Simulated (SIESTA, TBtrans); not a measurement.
# Green-function transport: 1,3-diethynylbenzene between adatoms on two Pt(111) faces, 3 x 3 cell

Aim: how much does the transmission of 1,3-diethynylbenzene between adatoms on two Pt(111) faces, 3 x 3 cell hang on the level of theory, and what does each level cost? The current runs along the third cell vector; the first and last atoms are layers of the leads.

Method: PBE, numerical atomic orbitals (DZP), PseudoDojo norm-conserving files converted to PSML; other levels are named step by step, in the first sound run; inputs show where later runs differ, in SIESTA 5.4.2 and TBtrans 5.4.2.

### Step 1. The starting structure

The cell holds 88 atoms: 74 Pt, 10 C and 4 H. Its edges and angles: a = 8.422 Å, b = 8.422 Å, c = 31.067 Å, α = 90.0°, β = 90.0°, γ = 60.0°. Regions: left electrode layer, 27 atoms (27 Pt); scattering region, 34 atoms (20 Pt, 10 C and 4 H); right electrode layer, 27 atoms (27 Pt). The structure's axis is c.

As a file:

```cif
data_structure
_symmetry_space_group_name_H-M 'P 1'
_symmetry_Int_Tables_number 1
_cell_length_a 8.4216
_cell_length_b 8.4216
_cell_length_c 31.0667
_cell_angle_alpha 90.000
_cell_angle_beta 90.000
_cell_angle_gamma 60.000
_cell_volume 1908.18
loop_
_atom_site_label
_atom_site_type_symbol
_atom_site_fract_x
_atom_site_fract_y
_atom_site_fract_z
_atom_site_occupancy
Pt1 Pt 0.00000 0.00000 0.03689 1
Pt2 Pt 0.00000 0.33333 0.03689 1
Pt3 Pt 0.00000 0.66667 0.03689 1
Pt4 Pt 0.33333 0.00000 0.03689 1
Pt5 Pt 0.33333 0.33333 0.03689 1
Pt6 Pt 0.33333 0.66667 0.03689 1
Pt7 Pt 0.66667 0.00000 0.03689 1
Pt8 Pt 0.66667 0.33333 0.03689 1
Pt9 Pt 0.66667 0.66667 0.03689 1
Pt10 Pt 0.11111 0.11111 0.11067 1
Pt11 Pt 0.11111 0.44444 0.11067 1
Pt12 Pt 0.11111 0.77778 0.11067 1
Pt13 Pt 0.44444 0.11111 0.11067 1
Pt14 Pt 0.44444 0.44444 0.11067 1
Pt15 Pt 0.44444 0.77778 0.11067 1
Pt16 Pt 0.77778 0.11111 0.11067 1
Pt17 Pt 0.77778 0.44444 0.11067 1
Pt18 Pt 0.77778 0.77778 0.11067 1
Pt19 Pt 0.22222 0.22222 0.18445 1
Pt20 Pt 0.22222 0.55556 0.18445 1
Pt21 Pt 0.22222 0.88889 0.18445 1
Pt22 Pt 0.55556 0.22222 0.18445 1
Pt23 Pt 0.55556 0.55556 0.18445 1
Pt24 Pt 0.55556 0.88889 0.18445 1
Pt25 Pt 0.88889 0.22222 0.18445 1
Pt26 Pt 0.88889 0.55556 0.18445 1
Pt27 Pt 0.88889 0.88889 0.18445 1
Pt28 Pt 0.33333 0.33333 0.25085 1
C29 C 0.37714 0.37715 0.31389 1
C30 C 0.41827 0.41827 0.34737 1
H31 H 0.60076 0.60077 0.35712 1
C32 C 0.46724 0.46725 0.38728 1
C33 C 0.56302 0.56304 0.38732 1
H34 H 0.68542 0.68544 0.42622 1
C35 C 0.61091 0.61092 0.42622 1
C36 C 0.41930 0.41931 0.42622 1
H37 H 0.34475 0.34475 0.42622 1
C38 C 0.56302 0.56304 0.46513 1
C39 C 0.46724 0.46725 0.46516 1
H40 H 0.60076 0.60077 0.49532 1
C41 C 0.41827 0.41827 0.50507 1
C42 C 0.37714 0.37715 0.53855 1
Pt43 Pt 0.33333 0.33333 0.60159 1
Pt44 Pt 0.11111 0.11111 0.66799 1
Pt45 Pt 0.11111 0.44444 0.66799 1
Pt46 Pt 0.11111 0.77778 0.66799 1
Pt47 Pt 0.44444 0.11111 0.66799 1
Pt48 Pt 0.44444 0.44444 0.66799 1
Pt49 Pt 0.44444 0.77778 0.66799 1
Pt50 Pt 0.77778 0.11111 0.66799 1
Pt51 Pt 0.77778 0.44444 0.66799 1
Pt52 Pt 0.77778 0.77778 0.66799 1
Pt53 Pt 0.22222 0.22222 0.74177 1
Pt54 Pt 0.22222 0.55556 0.74177 1
Pt55 Pt 0.22222 0.88889 0.74177 1
Pt56 Pt 0.55556 0.22222 0.74177 1
Pt57 Pt 0.55556 0.55556 0.74177 1
Pt58 Pt 0.55556 0.88889 0.74177 1
Pt59 Pt 0.88889 0.22222 0.74177 1
Pt60 Pt 0.88889 0.55556 0.74177 1
Pt61 Pt 0.88889 0.88889 0.74177 1
Pt62 Pt 0.00000 0.00000 0.81555 1
Pt63 Pt 0.00000 0.33333 0.81555 1
Pt64 Pt 0.00000 0.66667 0.81555 1
Pt65 Pt 0.33333 0.00000 0.81555 1
Pt66 Pt 0.33333 0.33333 0.81555 1
Pt67 Pt 0.33333 0.66667 0.81555 1
Pt68 Pt 0.66667 0.00000 0.81555 1
Pt69 Pt 0.66667 0.33333 0.81555 1
Pt70 Pt 0.66667 0.66667 0.81555 1
Pt71 Pt 0.11111 0.11111 0.88933 1
Pt72 Pt 0.11111 0.44444 0.88933 1
Pt73 Pt 0.11111 0.77778 0.88933 1
Pt74 Pt 0.44444 0.11111 0.88933 1
Pt75 Pt 0.44444 0.44444 0.88933 1
Pt76 Pt 0.44444 0.77778 0.88933 1
Pt77 Pt 0.77778 0.11111 0.88933 1
Pt78 Pt 0.77778 0.44444 0.88933 1
Pt79 Pt 0.77778 0.77778 0.88933 1
Pt80 Pt 0.22222 0.22222 0.96311 1
Pt81 Pt 0.22222 0.55556 0.96311 1
Pt82 Pt 0.22222 0.88889 0.96311 1
Pt83 Pt 0.55556 0.22222 0.96311 1
Pt84 Pt 0.55556 0.55556 0.96311 1
Pt85 Pt 0.55556 0.88889 0.96311 1
Pt86 Pt 0.88889 0.22222 0.96311 1
Pt87 Pt 0.88889 0.55556 0.96311 1
Pt88 Pt 0.88889 0.88889 0.96311 1
```

### Step 2. Bulk run of the lead

The half-infinite leads enter through self-energies, which come from the Hamiltonian of one bulk principal layer. This run also gives the lead's Fermi level, to which the junction is matched.

ELEC.fdf

```
SystemLabel ELEC
NumberOfAtoms 27
NumberOfSpecies 3
%block ChemicalSpeciesLabel
  1 78 Pt
  2 6 C
  3 1 H
%endblock ChemicalSpeciesLabel
LatticeConstant 1.0 Ang
%block LatticeVectors
  8.421642 0.000000 0.000000
  4.210821 7.293356 0.000000
  0.000000 0.000000 6.876242
%endblock LatticeVectors
AtomicCoordinatesFormat Ang
%block AtomicCoordinatesAndAtomicSpecies
  0.000000 0.000000 1.146040 1
  1.403607 2.431119 1.146040 1
  2.807214 4.862237 1.146040 1
  2.807214 0.000000 1.146040 1
  4.210821 2.431119 1.146040 1
  5.614428 4.862237 1.146040 1
  5.614428 0.000000 1.146040 1
  7.018035 2.431119 1.146040 1
  8.421642 4.862237 1.146040 1
  1.403607 0.810373 3.438121 1
  2.807214 3.241491 3.438121 1
  4.210821 5.672610 3.438121 1
  4.210821 0.810373 3.438121 1
  5.614428 3.241491 3.438121 1
  7.018035 5.672610 3.438121 1
  7.018035 0.810373 3.438121 1
  8.421642 3.241491 3.438121 1
  9.825249 5.672610 3.438121 1
  2.807214 1.620746 5.730201 1
  4.210821 4.051864 5.730201 1
  5.614428 6.482983 5.730201 1
  5.614428 1.620746 5.730201 1
  7.018035 4.051864 5.730201 1
  8.421642 6.482983 5.730201 1
  8.421642 1.620746 5.730201 1
  9.825249 4.051864 5.730201 1
  11.228856 6.482983 5.730201 1
%endblock AtomicCoordinatesAndAtomicSpecies
XC.Functional GGA
XC.Authors PBE
PAO.BasisSize DZP
PAO.EnergyShift 0.01 Ry
PAO.SplitNorm 0.15
Mesh.Cutoff 300 Ry
ElectronicTemperature 300 K
Spin non-polarized
MaxSCFIterations 200
SCF.MustConverge true
SCF.DM.Tolerance 0.0001
SCF.H.Tolerance 0.001 eV
SCF.Mixer.Method Pulay
SCF.Mixer.Weight 0.05
SCF.Mixer.History 10
WriteMullikenPop 1
%block kgrid.MonkhorstPack
  4 0 0 0.0
  0 4 0 0.0
  0 0 14 0.0
%endblock kgrid.MonkhorstPack
Diag.ParallelOverK true
TS.HS.Save true
TS.DE.Save true
```

On the command line:

```
> OMP_NUM_THREADS=1 mpirun -n 4 siesta ELEC.fdf > dzp.lead.out
```

Output:

```text
[set-up: chosen lines alone; mixer, timer, moment and ruler lines and repeats of a warning are left out throughout]
                           *  WELCOME TO SIESTA  *
reinit: Reading from file ELEC.fdf
reinit: System Label: ELEC
Semicore shell(s) with  8 electrons included in the valence for Pt
%block PAO.Basis                 # Define Basis set
# WARNING: This information might be incomplete!
Pt                    5                    # Species label, number of l-shells
 n=5   0   1                         # n, l, Nzeta
   2.496
   1.000
 n=6   0   2                         # n, l, Nzeta
   6.393      4.658
   1.000      1.000
 n=5   1   1                         # n, l, Nzeta
   2.949
   1.000
 n=6   1   1                         # n, l, Nzeta
   6.393
   1.000
 n=5   2   2                         # n, l, Nzeta
   4.859      3.270
   1.000      1.000
C                     2                    # Species label, number of l-shells
 n=2   0   2                         # n, l, Nzeta
   4.484      3.048
   1.000      1.000
 n=2   1   2 P   1                   # n, l, Nzeta, Polarization, NzetaPol
   5.436      3.692
   1.000      1.000
H                     1                    # Species label, number of l-shells
 n=1   0   2 P   1                   # n, l, Nzeta, Polarization, NzetaPol
   5.233      3.529
   1.000      1.000
%endblock PAO.Basis
siesta: System type = bulk
initatomlists: Number of atoms, orbitals, and projectors:     27   513   864
redata: Spin configuration                          = none
redata: Mesh Cutoff                                 =   300.0000 Ry
redata: Max. number of SCF Iter                     =      200
Total number of electrons:   486.000000
siesta: k-grid: Number of k-points = 124
Attempting to read DM from file... Failed...
InitMesh: MESH = 80 x 80 x 72 = 460800
InitMesh: Mesh cutoff (required, used) =   300.000   303.015 Ry
[...]
iscf     Eharris(eV)        E_KS(eV)     FreeEng(eV)     dDmax    Ef(eV) dHmax(eV)
   scf:    1   -95753.290365   -95857.351664   -95857.455652  1.026063  0.475483  9.476806
   scf:    2   -95880.637842   -95869.166057   -95869.271531  0.077716  0.221653  8.496617
   scf:    3   -95938.703572   -95917.124753   -95917.252574  0.588331 -2.032562  0.092251
   scf:    4   -95917.148634   -95917.146666   -95917.274550  0.012702 -1.979829  0.131733
   scf:    5   -95917.154271   -95917.150790   -95917.279601  0.008617 -2.036327  0.030680
   scf:    6   -95917.150903   -95917.150858   -95917.279783  0.001347 -2.045029  0.013413
   scf:    7   -95917.150854   -95917.150856   -95917.279800  0.000235 -2.046617  0.009054
   scf:    8   -95917.150862   -95917.150859   -95917.279804  0.000056 -2.046877  0.008787
   scf:    9   -95917.150798   -95917.150832   -95917.279823  0.000596 -2.051331  0.001324
   scf:   10   -95917.150828   -95917.150830   -95917.279822  0.000062 -2.051872  0.000628
SCF Convergence by DM+H criterion
max |DM_out - DM_in|         :     0.0000622910
max |H_out - H_in|      (eV) :     0.0006283839
SCF cycle converged after 10 iterations
[...]
siesta: E_KS(eV) =           -95917.1508
[...]
Max    0.012779    constrained
[...]
siesta: Final energy (eV):
siesta:  Band Struct. =  -15766.396067
siesta:       Kinetic =   27343.447170
siesta:       Hartree =   14362.940932
siesta:         Edftu =       0.000000
siesta:       Eso     =       0.000000
siesta:    Ext. field =       0.000000
siesta:         Exch. =  -16389.213522
siesta:         Corr. =   -1059.550939
siesta:     Bulk bias =       0.000000
siesta:   Exch.-corr. =  -17448.764461
siesta:  Ion-electron =  -59327.868801
siesta:       Ion-ion =  -60846.905670
siesta:       Ekinion =       0.000000
siesta: D3 dispersion =       0.000000
siesta:         Total =  -95917.150830
siesta:         Fermi =      -2.051872
[...]
WARNING: BASIS_ENTHALPY and BASIS_HARRIS_ENTHALPY files are deprecated. They will be removed in future releases.
[...]
Mulliken Atomic Populations:
Atom #   charge [q] valence [e]  Species
     1     0.000399   17.999601  Pt
     2    -0.000137   18.000137  Pt
     3    -0.000137   18.000137  Pt
     4    -0.000137   18.000137  Pt
     5     0.000231   17.999769  Pt
     6    -0.000137   18.000137  Pt
     7    -0.000137   18.000137  Pt
     8    -0.000137   18.000137  Pt
     9     0.000232   17.999768  Pt
    10     0.000032   17.999968  Pt
    11    -0.000040   18.000040  Pt
    12     0.000033   17.999967  Pt
    13    -0.000039   18.000039  Pt
    14    -0.000040   18.000040  Pt
    15     0.000000   18.000000  Pt
    16     0.000032   17.999968  Pt
    17     0.000000   18.000000  Pt
    18     0.000000   18.000000  Pt
    19     0.000000   18.000000  Pt
    20     0.000000   18.000000  Pt
    21     0.000032   17.999968  Pt
    22     0.000000   18.000000  Pt
    23    -0.000040   18.000040  Pt
    24    -0.000040   18.000040  Pt
    25     0.000032   17.999968  Pt
    26    -0.000040   18.000040  Pt
    27     0.000032   17.999968  Pt
--------------------
 Total    -0.000000
[...]
Job completed
Job completed
```

It took 2.9 min on 4 MPI ranks of Arm Neoverse V1, shared host; peak memory 1.1 GiB.

Numbers from this step:

| Item | Value |
| --- | --- |
| free energy | -95917.2798 eV |
| Fermi energy | -2.052 eV |
| orbitals | 513 |
| largest coupling past the next principal layer | 0 eV |

SIESTA lists orbital radii in bohr. The longest on the lead's atoms, 6.39 bohr, is 3.38 Å, so two such orbitals overlap up to 6.77 Å; the nearest atoms of layers two apart are 9.31 Å apart. The projectors of the pseudopotentials let the Hamiltonian reach a little farther than the overlap.

The open system couples each principal layer to its neighbours alone. The stored Hamiltonian has no element past the next layer.

(Part 1 of 3 ends here.)

[Logs are printed without paths, hosts, clocks, repeated set-up lines and the standing remarks that a program may print on its own settings, such as how far it seeks lower states.]

[Hosts, paths, dates, database ids (printed as entryN), source tags and the programs' standing remarks are cut or masked in the printed files.]

[The hand estimate by Mott's formula is printed only where it lies within 25 % of the full integral.]
